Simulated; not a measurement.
# 1T-NiCl2 monolayer in a perpendicular field, part 2 of 2

What dipole does a perpendicular field induce in the 1T-NiCl2 monolayer, and does the gap follow? A positive field points along +c.

Plane-wave DFT, PBE-D3(BJ), built-in PAW (set soft_1); PAW set soft_1.

So far. Step 2 (Relaxing the slab): The lattice constant a goes from 3.500 to 3.453 Å.

## Step 3: Single point, field 0

A sawtooth potential applies the field, turning back in the middle of the vacuum. With the dipole correction the typed value is the field outside the slab. The induced dipole is small, so the SCF threshold is tight.

The cell differs from the one that the last finished run ended in (c 34.629 → 20.634 Å).

input.yaml reads:

```yaml
crystal:
  lattice:
    - [3.452890162, 0.0, 0.0]
    - [-1.726445081, 2.9902905968, 0.0]
    - [0.0, 0.0, 20.6338613491]
  atoms:
    - { symbol: Cl, position: [0.6666666667, 0.3333333333, 0.4361762371], spin: 0.21 }
    - { symbol: Ni, position: [0.0, 0.0, 0.5], spin: 1.47 }
    - { symbol: Cl, position: [0.3333333333, 0.6666666667, 0.5638237629], spin: 0.21 }
magnetization:
  spin_polarized: true
kpoints:
  mp_grid: { grid: [18, 18, 1] }
  band_path:
    path: [[0, 0, 0], [0.5, 0, 0], [0.33333333, 0.33333333, 0], [0, 0, 0]]
    npoints: 16
hamiltonian:
  xc: pbe
  dispersion: d3bj
  pseudopotentials: { kind: paw, paw: { folder: soft_1 } }
scf:
  occupations: { method: fermi_dirac, width: 0.02585 }
  convergence: { dr2_threshold: 1.0e-10 }
efield:
  axis: 3
  dipole_correction: true
  ramp_position: 0.97
  ramp_width: 0.06
  amplitude: 0
output:
  dos: { projected: true, e_range: [-6, 5] }
  write_potential: true
  write_density: true
  volumetric_format: npy
  elf: true
```

Started as:

```sh
> dft run input.yaml --threads 2 --pin off --max-ram 3072MiB --backend cpu --events-out ev --progress --plain --runs-dir out
```

Numbers of over 12 decimals in the logs are rounded to 6 here.

Log:

```text
[...]
Crystal: 3 atoms, lattice volume = 213.048 Å³
Basis set: ecut = 420 eV, 4101 PW (Γ)
Bands: 21, of which v1, the nominal top of the filled ones, is band 16 counted from 1 (15 counted from 0)
Symmetry: 6 space group operations
k-points: 37 of 324 (time reversal used)
[...]
Starting moments: Σ|m| = 1.89 μB on 3 of 3 sites
[...]
SCF iter   1: F=—  HF=-7999.378170 eV  |F-HF|=—  |Δ(HF+E_count)|=         —  Δρ=1.81e-2 (↑1.60e-2 ↓1.81e-2)  dr2=5.43e-1  dr2_m=2.91e-1  M=2.000 μB ∫|m|=2.014 μB  β_m=1.00  ethr=1.70e-3  p=0.000 e·Å  D=2.16e-14 V/Å  ΔV_dip=-0.00 eV  dr2_dipole=5.01e-14  V_vac-E_F(+/−)=5.72/5.72 eV  ⟨swp⟩=1.0  Hψ=13968  notcnv=0
[...]
efield: sawtooth ramp at fractional position 0.9700 (set: `efield.ramp_position`, or a place that a band, a saddle search or an elastic batch's reference lends), width 0.0600; the density the first Hamiltonian is built on has a dipole p = 0.000 e·Å; the dipole correction subtracts the counter field D = 2.16e-14 V/Å, which shifts the + side's vacuum level by -0.00 eV against the − side's; the planar-averaged density in the ramp window peaks in size at 6.3e-6 e/Å³
[...]
SCF iter   2: F=—  HF=-8000.301087 eV  |F-HF|=—  |Δ(HF+E_count)|=   9.23e-1  Δρ=9.18e-3 (↑6.25e-3 ↓9.18e-3)  dr2=1.51e-1  dr2_m=9.70e-3  M=2.000 μB ∫|m|=2.056 μB  β_m=1.00  ethr=1.70e-3  p=0.000 e·Å  D=8.75e-8 V/Å  ΔV_dip=-0.00 eV  dr2_dipole=3.82e-12  V_vac-E_F(+/−)=5.21/5.21 eV  ⟨swp⟩=3.9  Hψ=3797  notcnv=0  defer=3  κ⁻¹=1.0e0(r=1)
density mixer auto → broyden: gapped, with few screened modes (density of states about μ 0.69 of a free-electron gas's, 12 screened modes)
SCF iter   3: F=—  HF=-8000.687420 eV  |F-HF|=—  |Δ(HF+E_count)|=         —  Δρ=1.02e-2 (↑5.03e-3 ↓1.02e-2)  dr2=2.02e-1  dr2_m=2.99e-2  M=2.000 μB ∫|m|=2.061 μB  β_m=1.00  ethr=4.73e-4  p=0.000 e·Å  D=7.92e-7 V/Å  ΔV_dip=-0.00 eV  dr2_dipole=3.19e-12  V_vac-E_F(+/−)=4.81/4.81 eV  ⟨swp⟩=2.5  Hψ=2846  notcnv=0  defer=47  κ⁻¹=1.0e0(r=1)
[...]
SCF iter  18: F=-8001.174525 eV  HF=-8001.174525 eV  |F-HF|=2.91e-11  |Δ(HF+E_count)|=  3.55e-11  Δρ=2.62e-8 (↑1.12e-8 ↓2.62e-8)  dr2=8.46e-13  dr2_m=4.54e-13  M=2.000 μB ∫|m|=2.063 μB  ethr=1.00e-12  p=0.000 e·Å  D=3.37e-9 V/Å  ΔV_dip=-0.00 eV  dr2_dipole=2.50e-16  V_vac-E_F(+/−)=5.99/5.99 eV  ⟨swp⟩=5.1  Hψ=4824  notcnv=0
SCF 1 converged in 18 iterations: F = -8001.174525 eV  dr2 = 8.46e-13
[...]
this state was not tested for a lower state beside it, because the mixer in use, unlike msr1, does not test its closes by its own steps (another_mixer; see scf.mixing.algorithm and scf.lower_state_search)
NSCF: frozen V_eff on 49 k-points
efield: sawtooth ramp at fractional position 0.9700 (kept from the solve that this one continues, or follows in the run), width 0.0600; the density the first Hamiltonian is built on has a dipole p = 0.000 e·Å; the dipole correction subtracts the counter field D = 3.37e-9 V/Å, which shifts the + side's vacuum level by -0.00 eV against the − side's; the planar-averaged density in the ramp window peaks in size at 9.8e-6 e/Å³
SCF converged after 18 iterations
Magnetization: 2.0000 μB (17.0000 up, 15.0000 down)
Absolute magnetization: 2.0601 μB (∫|ρ↑−ρ↓|, with the PAW one-centre terms)
[...]
Per-site moments (μB) at R_I (Å): [(0.210589, 0.985561), (1.474342, 0.985561), (0.210589, 0.985561)]
Free energy (F): -8001.174525 eV
[...]
Internal energy: -8001.174525 eV  (E = F + TS)
E sigma→0 (E₀):  -8001.174525 eV
Fermi energy:    -2.633232 eV
Dipole field:    D = -0.000000 V/Å  (p = -0.000000 e·Å, saw-weighted, corrected)
Work function:   Φ+ = 5.9873 eV   Φ− = 5.9873 eV
Levels:          The Fermi level and band energies are counted from a zero that moves with the ramp; work functions are not
[...]
--- Band table (eV; the first three rows and the last of 74) ---
  k-point 0 ↑: bands = [... 12 lower, -4.8153, -4.8153, -4.5529, -3.2016, -3.2016, 1.6755, 2.8445, 3.2080, ... 1 higher]
  k-point 1 ↑: bands = [... 12 lower, -4.8644, -4.7208, -4.4650, -3.2939, -3.2246, 1.7920, 2.9260, 3.3184, ... 1 higher]
  k-point 2 ↑: bands = [... 12 lower, -4.8968, -4.5868, -4.3697, -3.5267, -3.2839, 2.1044, 3.1001, 3.4658, ... 1 higher]
  k-point 36 ↓: bands = [... 12 lower, -3.9514, -3.6650, -3.6650, -1.8563, -1.8563, 3.4347, 5.5395, 5.5395, ... 1 higher]
```

Run time: 40 s. Hardware: 2 threads of Arm Neoverse V1, shared host; peak memory 0.65 GiB; 78 s of CPU time.

In the SCF lines HF is the Harris–Foulkes energy and dr2 the Hartree energy of the density residual, in eV; the loop may stop once dr2 is under the threshold and the program's other checks hold. Hψ counts applications of the Hamiltonian.

This step gave:

```
gap on the k-mesh                 : 1.176 eV
dipole along the normal           : -2.03e-8 e·Å
gap along the path                : 1.176 eV
ionisation energy, upper face     : 6.556 eV
electron affinity, upper face     : 5.379 eV
gap, the smaller of path and mesh : 1.176 eV
```

Running mean over a fixed 2.7 Å (it still follows the layers) of the planar mean; the ramp of the sawtooth is left out. The electron's electrostatic potential energy less the Fermi level by z:

| z (Å) | electron's electrostatic potential energy less the Fermi level (eV) |
| --- | --- |
| 3.0 | 5.99 |
| 3.5 | 5.99 |
| 4.0 | 5.99 |
| 4.5 | 5.99 |
| 5.0 | 5.99 |
| 5.5 | 5.98 |
| 6.0 | 5.97 |
| 6.5 | 5.88 |
| 7.0 | 5.41 |
| 7.5 | 3.79 |
| 8.0 | 1.63 |
| 8.5 | -0.400 |
| 9.0 | -2.14 |
| 9.5 | -3.74 |
| 10.0 | -4.73 |
| 10.5 | -4.82 |
| 11.0 | -4.12 |
| 11.5 | -2.57 |
| 12.0 | -0.898 |
| 12.5 | 1.07 |
| 13.0 | 3.22 |
| 13.5 | 5.09 |
| 14.0 | 5.83 |
| 14.5 | 5.96 |
| 15.0 | 5.98 |
| 15.5 | 5.99 |
| 16.0 | 5.99 |
| 16.5 | 5.99 |
| 17.0 | 5.99 |
| 17.5 | 5.99 |

The density of states has structure finer than the step of the table below, so its rows give means over 0.25 eV, whole bins alone (the curve runs from -6 to 2.6 eV). Peaks (eV: height): total -5.230: 10.6, -4.290: 10.8, -3.570: 11.6, -2.250: 9.44, -1.840: 10.1, -1.120: 15.3, 0.920: 11.2; up -5.230: 9.48, -4.650: 7.39, -4.590: 6.58, -4.290: 10.2, -2.170: 7.88, -1.840: 10.1, -1.700: 8.07; down -3.570: 10.3, -3.520: 5.35, -1.370: 8.75, -1.290: 6.70, -1.120: 12.0, 0.700: 7.11, 0.920: 11.2.

Table of density of states by energy, zero at the Fermi level of the run, which the smearing sets inside the gap; means over each step; values in states/eV a cell:

| energy (eV) | total | up | down |
| --- | --- | --- | --- |
| -5.75 | 1.93 | 1.16 | 0.767 |
| -5.50 | 2.07 | 1.02 | 1.05 |
| -5.25 | 4.42 | 3.37 | 1.05 |
| -5.00 | 3.59 | 0.877 | 2.71 |
| -4.75 | 3.02 | 1.98 | 1.04 |
| -4.50 | 2.61 | 1.97 | 0.634 |
| -4.25 | 4.20 | 3.58 | 0.626 |
| -4.00 | 1.93 | 0.848 | 1.08 |
| -3.75 | 3.60 | 1.08 | 2.52 |
| -3.50 | 6.15 | 2.05 | 4.11 |
| -3.25 | 3.70 | 1.41 | 2.29 |
| -3.00 | 2.71 | 0.891 | 1.82 |
| -2.75 | 2.00 | 0.720 | 1.28 |
| -2.50 | 2.25 | 1.10 | 1.15 |
| -2.25 | 5.27 | 4.05 | 1.21 |
| -2.00 | 3.75 | 3.61 | 0.140 |
| -1.75 | 4.68 | 4.68 | 0 |
| -1.50 | 1.33 | 0 | 1.33 |
| -1.25 | 6.00 | 1.95 | 4.05 |
| -1.00 | 9.87 | 3.71 | 6.16 |
| -0.75 | 2.13 | 2.13 | 0 |
| -0.50 | 0.0951 | 0.0951 | 0 |
| -0.25 | 0 | 0 | 0 |
| 0.00 | 0 | 0 | 0 |
| 0.25 | 0 | 0 | 0 |
| 0.50 | 0.103 | 0 | 0.103 |
| 0.75 | 4.06 | 0 | 4.06 |
| 1.00 | 3.73 | 0 | 3.73 |
| 1.25 | 0 | 0 | 0 |

Projected DOS per atom over height of the atomic layer and energy from the Fermi level. Layers: Cl Ni Cl from below.

Values in states/eV, 22 rows by 3 columns, each cell a mean:
```
0.0 0.0 0.0
0.0 0.0 0.0
0.0 0.0 0.0
0.0 0.0 0.0
0.7 3.1 0.7
0.1 0.4 0.1
0.0 0.0 0.0
0.0 0.0 0.0
0.5 0.8 0.5
1.2 6.2 1.2
0.1 2.0 0.1
0.5 3.6 0.5
0.7 2.9 0.7
0.9 0.4 0.9
1.2 0.6 1.2
2.1 1.2 2.1
1.2 0.6 1.2
1.1 1.1 1.1
0.9 1.5 0.9
1.5 0.7 1.5
1.3 0.6 1.3
0.6 0.4 0.6
```
Columns: height of the atomic layer (Å) from 9 to 11.6; rows upwards: energy from the Fermi level (eV) from -5.96 to 2.59.

Projected DOS per atom, spin up over height of the atomic layer and energy from the Fermi level. Layers: Cl Ni Cl from below.

Values in states/eV, 22 rows by 3 columns, each cell a mean:
```
0.00 0.00 0.00
0.00 0.00 0.00
0.00 0.00 0.00
0.00 0.00 0.00
0.00 0.00 0.00
0.00 0.00 0.00
0.00 0.00 0.00
0.00 0.00 0.00
0.52 0.67 0.52
0.93 1.48 0.93
0.01 0.01 0.01
0.46 3.57 0.46
0.19 2.81 0.19
0.38 0.20 0.38
0.36 0.26 0.36
0.77 0.31 0.77
0.36 0.23 0.36
0.87 0.98 0.87
0.56 1.36 0.56
0.51 0.44 0.51
0.93 0.41 0.93
0.38 0.24 0.38
```
Columns: height of the atomic layer (Å) from 9 to 11.6; rows upwards: energy from the Fermi level (eV) from -5.96 to 2.59.

Projected DOS per atom, spin down over height of the atomic layer and energy from the Fermi level. Layers: Cl Ni Cl from below.

Ten even steps from '0' (0.00 states/eV) to '9' (4.74 states/eV), each cell a mean:
```
000
000
000
000
161
000
000
000
000
090
040
000
101
101
101
212
101
000
000
202
000
000
```
Columns: height of the atomic layer (Å) from 9 to 11.6; rows upwards: energy from the Fermi level (eV) from -5.96 to 2.59.

Deep bands are left out, so band numbers here count from the lowest band kept and differ from the log's. The electronic bands at the labelled points (eV, zero at the Fermi level of the run, which the smearing sets inside the gap; # counts the bands kept):

| point | up #8 | up #9 | up #10 | up #11 | down #8 | down #9 | down #10 | down #11 |
| --- | --- | --- | --- | --- | --- | --- | --- | --- |
| Γ | -2.18 | -1.92 | -0.57 | -0.57 | -1.43 | -1.12 | 1.03 | 1.03 |
| halfway | -1.86 | -1.73 | -1.25 | -0.78 | -1.09 | -0.92 | 0.62 | 0.94 |
| M | -2.16 | -1.95 | -0.85 | -0.72 | -1.16 | -1.09 | 0.97 | 0.99 |
| halfway | -2.06 | -1.88 | -1.04 | -0.93 | -1.11 | -1.06 | 0.77 | 0.94 |
| K | -1.87 | -1.87 | -1.14 | -1.14 | -1.03 | -1.03 | 0.78 | 0.78 |
| halfway | -1.81 | -1.77 | -1.10 | -1.10 | -1.03 | -0.96 | 0.71 | 0.77 |
| Γ | -2.18 | -1.92 | -0.57 | -0.57 | -1.43 | -1.12 | 1.03 | 1.03 |

Spin density in the ca plane at fractional y = 0.000, with atoms of Ni within 0.2 Å of it.

Values in e/Å³, 5 rows by 16 columns, each cell a mean:
```
0.0 0.0 0.0 0.0 0.0 0.0 0.0 0.0 0.9 0.2 0.0 0.0 0.0 0.0 0.0 0.0
0.0 0.0 0.0 0.0 0.0 0.0 0.0 0.0 0.0 0.0 0.0 0.0 0.0 0.0 0.0 0.0
0.0 0.0 0.0 0.0 0.0 0.0 0.0 0.0 0.0 0.0 0.0 0.0 0.0 0.0 0.0 0.0
0.0 0.0 0.0 0.0 0.0 0.0 0.0 0.0 0.0 0.0 0.0 0.0 0.0 0.0 0.0 0.0
0.0 0.0 0.0 0.0 0.0 0.0 0.0 0.0 1.6 0.4 0.0 0.0 0.0 0.0 0.0 0.0
```
Columns run along c (16.0 Å, from fractional 0.08 to 0.86 of the cell), rows up along a (3.5 Å). Atoms in or near the plane, at fractional coordinates: Ni at (0.50, 0.00).

Valence density in the ca plane at fractional y = 0.000, with atoms of Ni within 0.2 Å of it. It is the smooth field of the valence electrons, not physical close to the nuclei.

Ten steps, logarithmic in the rise over the least value, from '0' (0 e/Å³) to '9' (45 e/Å³), each cell a mean:
```
00000000000000000000014885200000000000000000
00000000000000000000001342100000000000000000
00000000000000000000110110110000000000000000
00000000000000000001110000111000000000000000
00000000000000000001111000111000000000000000
00000000000000000000110000111000000000000000
00000000000000000000001121000000000000000000
00000000000000000000013563100000000000000000
00000000000000000000015996200000000000000000
```
Columns run along c (16.0 Å, from fractional 0.08 to 0.86 of the cell), rows up along a (3.5 Å). Atoms in or near the plane, at fractional coordinates: Ni at (0.50, 0.00).

ELF of down spins in the ca plane at fractional y = 0.000, with atoms of Ni within 0.2 Å of it. It is the smooth field of the valence electrons, not physical close to the nuclei.

Values, 5 rows by 16 columns, each cell a mean:
```
0.00 0.00 0.00 0.00 0.00 0.00 0.04 0.15 0.43 0.25 0.11 0.02 0.00 0.00 0.00 0.00
0.00 0.00 0.00 0.00 0.00 0.04 0.35 0.57 0.20 0.37 0.54 0.18 0.01 0.00 0.00 0.00
0.00 0.00 0.00 0.00 0.00 0.08 0.53 0.73 0.26 0.51 0.71 0.31 0.02 0.00 0.00 0.00
0.00 0.00 0.00 0.00 0.00 0.02 0.23 0.43 0.18 0.28 0.40 0.11 0.01 0.00 0.00 0.00
0.00 0.00 0.00 0.00 0.00 0.00 0.02 0.13 0.59 0.33 0.07 0.01 0.00 0.00 0.00 0.00
```
Columns run along c (16.0 Å, from fractional 0.08 to 0.86 of the cell), rows up along a (3.5 Å). Atoms in or near the plane, at fractional coordinates: Ni at (0.50, 0.00).

The gap is 1.18 eV, with the valence edge 6.56 eV and the conduction edge 5.38 eV under the upper vacuum level.

## Step 4: Atoms held, field 0.1 V/Å

input.yaml, as its differences from that of step 3:

```diff
@@ -26,7 +26,6 @@
   dipole_correction: true
-  ramp_position: 0.97
-  ramp_width: 0.06
-  amplitude: 0
+  ramp_position: 0.938
+  ramp_width: 0.1241
+  amplitude: 0.1
 output:
-  dos: { projected: true, e_range: [-6, 5] }
   write_potential: true
@@ -34,2 +33 @@
   volumetric_format: npy
-  elf: true
```

Log:

```text
[...]
Crystal: 3 atoms, lattice volume = 213.048 Å³
Basis set: ecut = 420 eV, 4101 PW (Γ)
Bands: 21, of which v1, the nominal top of the filled ones, is band 16 counted from 1 (15 counted from 0)
Symmetry: 6 space group operations
k-points: 37 of 324 (time reversal used)
[...]
Starting moments: Σ|m| = 1.89 μB on 3 of 3 sites
[...]
k-point 1 ↑: bands = [... 12 lower, -4.8647, -4.7212, -4.4653, -3.2942, -3.2249, 1.7807, 2.8322, 3.1930, ... 1 higher]
  k-point 2 ↑: bands = [... 12 lower, -4.8971, -4.5872, -4.3700, -3.5270, -3.2842, 2.0892, 2.9961, 3.4473, ... 1 higher]
  k-point 36 ↓: bands = [... 12 lower, -3.9518, -3.6660, -3.6647, -1.8573, -1.8560, 3.4341, 5.5236, 5.5513, ... 1 higher]
[key lines of the parts left out:]
SCF converged after 18 iterations
Magnetization: 2.0000 μB (17.0000 up, 15.0000 down)
Free energy (F): -8001.175692 eV
Fermi energy:    -2.633564 eV
Dipole field:    D = 0.019823 V/Å  (p = 0.023339 e·Å, saw-weighted, corrected)
```

The job ended after 39 s (2 threads; peak memory 0.65 GiB).

The dipole is 0.0233 e·Å, and the gap 1.176 eV.

## Step 5: Atoms held, field -0.1 V/Å

input.yaml, as its differences from that of step 4:

```diff
@@ -28,3 +28,3 @@
   ramp_width: 0.1241
-  amplitude: 0.1
+  amplitude: -0.1
 output:
```

Log:

```text
[...]
Crystal: 3 atoms, lattice volume = 213.048 Å³
Basis set: ecut = 420 eV, 4101 PW (Γ)
Bands: 21, of which v1, the nominal top of the filled ones, is band 16 counted from 1 (15 counted from 0)
Symmetry: 6 space group operations
k-points: 37 of 324 (time reversal used)
[...]
Starting moments: Σ|m| = 1.89 μB on 3 of 3 sites
[...]
k-point 1 ↑: bands = [... 12 lower, -4.8646, -4.7210, -4.4652, -3.2941, -3.2248, 1.7808, 2.8323, 3.1930, ... 1 higher]
  k-point 2 ↑: bands = [... 12 lower, -4.8970, -4.5870, -4.3699, -3.5268, -3.2841, 2.0893, 2.9962, 3.4473, ... 1 higher]
  k-point 36 ↓: bands = [... 12 lower, -3.9516, -3.6658, -3.6645, -1.8571, -1.8558, 3.4343, 5.5237, 5.5515, ... 1 higher]
[key lines of the parts left out:]
SCF converged after 18 iterations
Magnetization: 2.0000 μB (17.0000 up, 15.0000 down)
Free energy (F): -8001.175692 eV
Fermi energy:    -2.633399 eV
Dipole field:    D = -0.019823 V/Å  (p = -0.023339 e·Å, saw-weighted, corrected)
```

Run time: 42 s. Hardware: 2 threads; peak memory 0.65 GiB; 82 s of CPU time.

The dipole is -0.0233 e·Å, and the gap 1.176 eV.

## Step 6: Response, atoms held

This step: plane-wave DFT, PBE-D3(BJ), built-in PAW (set soft_1); response to a field along the normal, atoms held; PAW set soft_1.

The dipoles give the slope, and the difference of two potentials shows where the field is screened.

Numbers from this step:

- equivalent conductor thickness p/(ε₀AE): 4.090 Å
- distance between the outer atoms: 2.634 Å

The dipole of the cell by applied field:

| applied field (V/Å) | dipole of the cell (e·Å) |
| --- | --- |
| -0.1000 | -0.0233 |
| 0.0000 | 0 |
| 0.1000 | 0.0233 |

The total moment stays at 2 μB for applied field from -0.1 to 0.1 V/Å.

Local field over the applied field, running mean. From the potentials at -0.1 and 0.1 V/Å; running mean over 2.5 Å. Table of local field over applied field by z:

z (Å), local field over applied field and a bar from the least value:
```
     4.01      1.000 ##############################
     4.30      1.000 ##############################
     4.73      0.999 ##############################
     5.02      0.999 ##############################
     5.45      0.996 ##############################
     5.73      0.991 ##############################
     6.02      0.983 #############################
     6.45      0.956 ############################
     6.73      0.920 ###########################
     7.02      0.865 #########################
     7.45      0.748 #####################
     7.74      0.655 ##################
     8.17      0.504 #############
     8.45      0.405 ##########
     8.74      0.319 #######
     9.17      0.218 ###
     9.46      0.173 ##
     9.74      0.142 #
    10.17      0.117 
    10.46      0.117 
    10.89      0.142 #
    11.18      0.173 ##
    11.46      0.218 ###
    11.89      0.319 #######
    12.18      0.405 ##########
    12.47      0.504 #############
    12.90      0.655 ##################
    13.18      0.748 #####################
    13.61      0.865 #########################
    13.90      0.920 ###########################
    14.19      0.956 ############################
    14.62      0.983 #############################
    14.90      0.991 ##############################
    15.19      0.996 ##############################
    15.62      0.999 ##############################
    15.91      0.999 ##############################
    16.34      1.000 ##############################
    16.62      1.000 ##############################
```

Electrons, planar mean, per unit field. Induced electron density against z:

| z (Å) | induced electron density (e/Å³ per V/Å) |
| --- | --- |
| 4.5 | 1.4e-6 |
| 5.0 | 5.2e-6 |
| 5.5 | 1.9e-5 |
| 6.0 | 6.7e-5 |
| 6.5 | 2.2e-4 |
| 7.0 | 6.7e-4 |
| 7.5 | 0.00181 |
| 8.0 | 0.00342 |
| 8.5 | 0.00264 |
| 9.0 | 0.00137 |
| 9.5 | -3.0e-4 |
| 10.0 | -8.9e-4 |
| 10.5 | 4.6e-4 |
| 11.0 | 8.2e-4 |
| 11.5 | -0.00108 |
| 12.0 | -0.00212 |
| 12.5 | -0.00359 |
| 13.0 | -0.00225 |
| 13.5 | -8.9e-4 |
| 14.0 | -3.0e-4 |
| 14.5 | -9.4e-5 |
| 15.0 | -2.7e-5 |
| 15.5 | -7.5e-6 |
| 16.0 | -2.0e-6 |
| 16.5 | -5.4e-7 |

By hand: between -0.1 and 0.1 V/Å the dipole changes by 0.04668 e·Å, a slope of 0.2334 e·Å²/V. A perfect conductor of thickness t has p = ε₀AEt, so t = 180.95 × 0.2334 / 10.325 = 4.09 Å (e/ε₀ = 180.95 V·Å, A in Å²).

The induced dipole is that of a conductor 4.09 Å thick.

## Step 7: Summary of results

| Property | Result |
| --- | --- |
| gap without field | 1.18 eV |
| ionisation energy, upper face | 6.56 eV |
| electron affinity, upper face | 5.38 eV |
| equivalent conductor thickness, atoms held | 4.09 Å |

The induced dipole equals that of a perfect conductor 4.09 Å thick, while the outer atoms lie 2.63 Å apart; an out-of-plane ε follows only once a thickness t is chosen, by 1 − 1/ε = 4.09 Å / t. The gap stays within 0.01 eV of 1.18 eV over the fields run, up to 0.1 V/Å in size. Semilocal functionals give gaps that are too small, and excitons are not included. The magnetic order is the one reached from the typed start; other orders were not compared.

[Logs are printed without paths, hosts, clocks, repeated set-up lines and the standing remarks that a program may print on its own settings, such as how far it seeks lower states.]

[Hosts, paths, dates, database ids (printed as entryN), source tags and the programs' standing remarks are cut or masked in the printed files.]

[Maps of the electrostatic potential energy from the program leave out the sawtooth potential of an applied field or a dipole correction, so their vacuum need not be flat; planar profiles and work functions include it.]

[The density of states shown here was stored with 400 of the rows of the run's finer table, so its peaks can read low, often by over a quarter, or be missed, and its means over a window can be off by a tenth or more.]
